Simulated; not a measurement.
# HfS2 (1T monolayer): band edges against the vacuum level, part 2 of 2

How far do hybrids and GW move each band edge of HfS2 (1T monolayer) on an absolute scale?

Density functionals and G0W0, plane waves, PAW, Coulomb interaction cut off across the vacuum. Known limits of the many-body steps: not at the basis limit; coarse mesh for a sheet; no spin-orbit coupling.

So far. Step 4 (PBE0, 6×6×1 mesh): The gap stands +1.53 eV against PBE. Step 5 (G0W0@PBE, 163 bands, 6×6×1 mesh): The gap on the mesh goes from 1.32 eV to 2.43 eV, a correction of +1.12 eV. Between the two edge states, bare exchange in place of the xc potential would open the gap by 6.66 eV, and correlation takes back 5.54 eV.

### Step 6. G0W0@PBE, 427 bands, 6×6×1 mesh

Level of this step: G0W0 on PBE, plane waves, PAW.

Bands and screening cutoff are moved together, since each hides the error of the other.

The input, input.yaml:

```yaml
crystal:
  lattice:
    - [3.6556486985, 0.0, 0.0]
    - [-1.8278243492, 3.1658846402, 0.0]
    - [0.0, 0.0, 29.0]
  atoms:
    - { symbol: Hf, position: [0.0, 0.0, 0.5] }
    - { symbol: S, position: [0.3333333333, 0.6666666667, 0.549798938] }
    - { symbol: S, position: [0.6666666667, 0.3333333333, 0.450201062] }
  periodic: [true, true, false]
kpoints:
  mp_grid: { grid: [6, 6, 1] }
hamiltonian:
  xc: pbe
scf:
  occupations: { method: fixed }
gw:
  n_empty_bands: 408
  ecut_chi: 66.0
  qp_bands: [v2, c2]
  qp_kpoints: band_edges
  screening: { model: contour_deformation }
```

Command:

```bash
> dft run input.yaml --threads 3 --pin off --max-ram 92160MiB --backend cuda --events-out ev --progress --plain --runs-dir out --devices 1 --max-vram 13GiB  # rebuilt from the run's record
```

Numbers of over 12 decimals in the logs are rounded to 6 here.

The program printed:

```text
GPUs: using 1 of 1 available (devices: 1).
[...]
GPU FFT provider: cuFFT
GPU libraries: cuBLAS 13.8.2, cuFFT 12.4.0, cuSOLVER 12.3.4
Crystal: 3 atoms, lattice volume = 335.627 Å³
Basis set: ecut = 420 eV, 6433 PW (Γ)
Bands: 23, of which v1, the nominal top of the filled ones, is band 19 counted from 1 (18 counted from 0)
Symmetry: 12 space group operations
[...]
k-points: 7 of 36
[...]
1    21     -3.5875   -11.1632    -4.5160   -16.4701  0.7193    -2.7709    -2.7966  root
[...]
6    18     -8.2088   -18.3240     2.6635   -15.1210  0.6805    -8.7620    -8.7483  root
     6    19     -8.1409   -18.0895     2.7530   -14.6820  0.7018    -8.8154    -8.7954  root
     6    20     -3.6396   -10.2412    -4.7460   -15.7625  0.7269    -2.8403    -2.8643  root
     6    21     -2.7853   -10.9791    -4.8316   -16.6104  0.7034    -1.9609    -1.9856  root
[key lines of the parts left out:]
SCF converged after 6 iterations
Free energy (F): -17530.195467 eV
Fermi energy:    -6.409423 eV
```

The job ended after 42 s (1 × NVIDIA H100 80GB HBM3 (shared by 6 runs) with 3 threads of AMD EPYC 7R13 (Zen 3), shared host; peak memory 1.8 GiB; 61 s of CPU time).

This step gave:

```yaml
bands_summed: 427
plane_waves_in_the_screening_matrix: 429
g0w0_gap_on_the_mesh: 2.484 eV
k_of_the_valence_top: 0, 0, 0
k_of_the_conduction_bottom: 0, -0.5, 0
starting_gap_on_the_mesh: 1.315 eV
least_direct_g0w0_gap_on_the_computed_points: 3.342 eV
```

Against the run with 6×6×1 mesh, 144 empty bands, screening to 33 eV, the gap moves by +0.05 eV.

### Step 7. G0W0@PBE, 898 bands, 6×6×1 mesh

input.yaml: that of step 6 with these lines changed.

```diff
@@ -16,5 +16,6 @@
   occupations: { method: fixed }
+  convergence: { dr2_threshold: 1.0e-10 }
 gw:
-  n_empty_bands: 408
-  ecut_chi: 66.0
+  n_empty_bands: 879
+  ecut_chi: 110.0
   qp_bands: [v2, c2]
```

The program printed:

```text
GPUs: using 1 of 1 available (devices: 1).
[...]
GPU FFT provider: cuFFT
GPU libraries: cuBLAS 13.8.2, cuFFT 12.4.0, cuSOLVER 12.3.4
Crystal: 3 atoms, lattice volume = 335.627 Å³
Basis set: ecut = 420 eV, 6433 PW (Γ)
Bands: 23, of which v1, the nominal top of the filled ones, is band 19 counted from 1 (18 counted from 0)
Symmetry: 12 space group operations
[...]
k-points: 7 of 36
[...]
1    21     -3.5880   -11.1632    -4.6769   -16.4701  0.7156    -2.9426    -2.9581  root
[...]
6    18     -8.2093   -18.3240     2.4778   -15.1210  0.6774    -8.9575    -8.9345  root
     6    19     -8.1414   -18.0896     2.5768   -14.6820  0.6983    -9.0063    -8.9721  root
     6    20     -3.6401   -10.2412    -4.8844   -15.7625  0.7242    -2.9883    -3.0033  root
     6    21     -2.7858   -10.9791    -4.9976   -16.6104  0.7000    -2.1354    -2.1521  root
[key lines of the parts left out:]
SCF converged after 9 iterations
Free energy (F): -17530.195467 eV
Fermi energy:    -6.409948 eV
```

Wall time 91 s (1 × NVIDIA H100 80GB HBM3 (shared by 6 runs) with 3 threads); peak memory 2.9 GiB; 2.3 min of CPU time.

Numbers from this step:

| Item | Value |
| --- | --- |
| bands summed | 898 |
| plane waves in the screening matrix | 895 |
| G0W0 gap on the mesh | 2.573 eV |
| k of the valence top | 0, 0, 0 |
| k of the conduction bottom | 0, -0.5, 0 |
| starting gap on the mesh | 1.316 eV |
| least direct G0W0 gap on the computed points | 3.428 eV |

Against the run with 6×6×1 mesh, 408 empty bands, screening to 66 eV, the gap moves by +0.09 eV.

### Step 8. G0W0@PBE, 1634 bands, 6×6×1 mesh

input.yaml: that of step 7 with these lines changed.

```diff
@@ -16,6 +16,5 @@
   occupations: { method: fixed }
-  convergence: { dr2_threshold: 1.0e-10 }
 gw:
-  n_empty_bands: 879
-  ecut_chi: 110.0
+  n_empty_bands: 1615
+  ecut_chi: 165.0
   qp_bands: [v2, c2]
```

The program printed:

```text
GPUs: using 1 of 1 available (devices: 1).
[...]
GPU FFT provider: cuFFT
GPU libraries: cuBLAS 13.8.2, cuFFT 12.4.0, cuSOLVER 12.3.4
Crystal: 3 atoms, lattice volume = 335.627 Å³
Basis set: ecut = 420 eV, 6433 PW (Γ)
Bands: 23, of which v1, the nominal top of the filled ones, is band 19 counted from 1 (18 counted from 0)
Symmetry: 12 space group operations
[...]
k-points: 7 of 36
[...]
1    21     -3.5875   -11.1632    -4.7823   -16.4701  0.7141    -3.0531    -3.0630  root
[...]
6    18     -8.2088   -18.3240     2.3644   -15.1210  0.6774    -9.0782    -9.0473  root
     6    19     -8.1409   -18.0895     2.4668   -14.6820  0.6974    -9.1267    -9.0816  root
     6    20     -3.6396   -10.2412    -4.9746   -15.7625  0.7233    -3.0824    -3.0930  root
     6    21     -2.7853   -10.9791    -5.1078   -16.6104  0.6991    -2.2493    -2.2619  root
[key lines of the parts left out:]
SCF converged after 6 iterations
Free energy (F): -17530.195467 eV
Fermi energy:    -6.409423 eV
```

Wall time 2.3 min (1 × NVIDIA H100 80GB HBM3 (shared by 6 runs) with 3 threads); peak memory 5.8 GiB; 3.7 min of CPU time.

Numbers from this step:

| Item | Value |
| --- | --- |
| bands summed | 1634 |
| plane waves in the screening matrix | 1597 |
| G0W0 gap on the mesh | 2.623 eV |
| k of the valence top | 0, 0, 0 |
| k of the conduction bottom | 0, -0.5, 0 |
| starting gap on the mesh | 1.315 eV |
| least direct G0W0 gap on the computed points | 3.475 eV |

Against the run with 6×6×1 mesh, 879 empty bands, screening to 110 eV, the gap moves by +0.05 eV.

### Step 9. Edges on one scale

Energies in eV below the vacuum level of the top face. Times are wall times on 1 × NVIDIA H100 80GB HBM3 (shared by 6 runs) with 3 threads of AMD EPYC 7R13 (Zen 3), shared host, good to a factor of about two.

| level | mesh | ionisation potential | electron affinity | difference | time |
| --- | --- | --- | --- | --- | --- |
| PBE | 6×6×1 | 6.41 | 5.09 | 1.32 | 7.8 s |
| HSE06 | 6×6×1 | 7.07 | 4.90 | 2.17 | 27 s |
| PBE0 | 6×6×1 | 7.41 | 4.56 | 2.85 | 21 s |
| G0W0@PBE, 163 bands | 6×6×1 | 6.57 | 4.14 | 2.43 | 16 s |
| G0W0@PBE, 427 bands | 6×6×1 | 6.89 | 4.41 | 2.48 | 42 s |
| G0W0@PBE, 898 bands | 6×6×1 | 7.12 | 4.55 | 2.57 | 91 s |
| G0W0@PBE, 1634 bands | 6×6×1 | 7.27 | 4.64 | 2.62 | 2.3 min |

### Step 10. Outcome

```
PBE                                            : IP 6.41 eV, EA 5.09 eV
HSE06                                          : IP 7.07 eV, EA 4.90 eV
PBE0                                           : IP 7.41 eV, EA 4.56 eV
G0W0@PBE, 1634 bands (short of the band limit) : IP 7.27 eV, EA 4.64 eV
estimated G0W0 limit                           : IP 7.44 eV, EA 4.75 eV
known limits                                   : not at the basis limit; coarse mesh for a sheet; no spin-orbit coupling
```

From 163 to 1634 bands the ionisation potential grows by +0.69 eV while the gap changes by +0.19 eV. A line in one over the bands estimates limits of 7.44 eV and 4.75 eV; the pair below gives 7.34 eV for the first, so the estimate is still climbing and is likely low. Against PBE, G0W0 at that limit moves the valence edge by −1.03 eV and the conduction edge by +0.34 eV. Absolute G0W0 levels, the valence edge above all, usually converge more slowly with bands than the gap, and all values hold for this one mesh. The mesh in the plane is coarse for a sheet; gap and any exciton binding can still move on denser ones. The many-body steps are scalar-relativistic: spin-orbit coupling is not in them.

[Paths, hosts, dates, memory and timing lines, banners, echoed tables and standing remarks are left out of the program output.]

[Logs are printed without paths, hosts, clocks, repeated set-up lines and the standing remarks that a program may print on its own settings, such as how far it seeks lower states.]

[Runs of the session that timed out or met a known fault of the program may be left out.]

[Cells called generated may have been cut or substituted from an entry of the Crystallography Open Database or the Materials Project.]

[Hosts, paths, dates, database ids (printed as entryN), source tags and the programs' standing remarks are cut or masked in the printed files.]
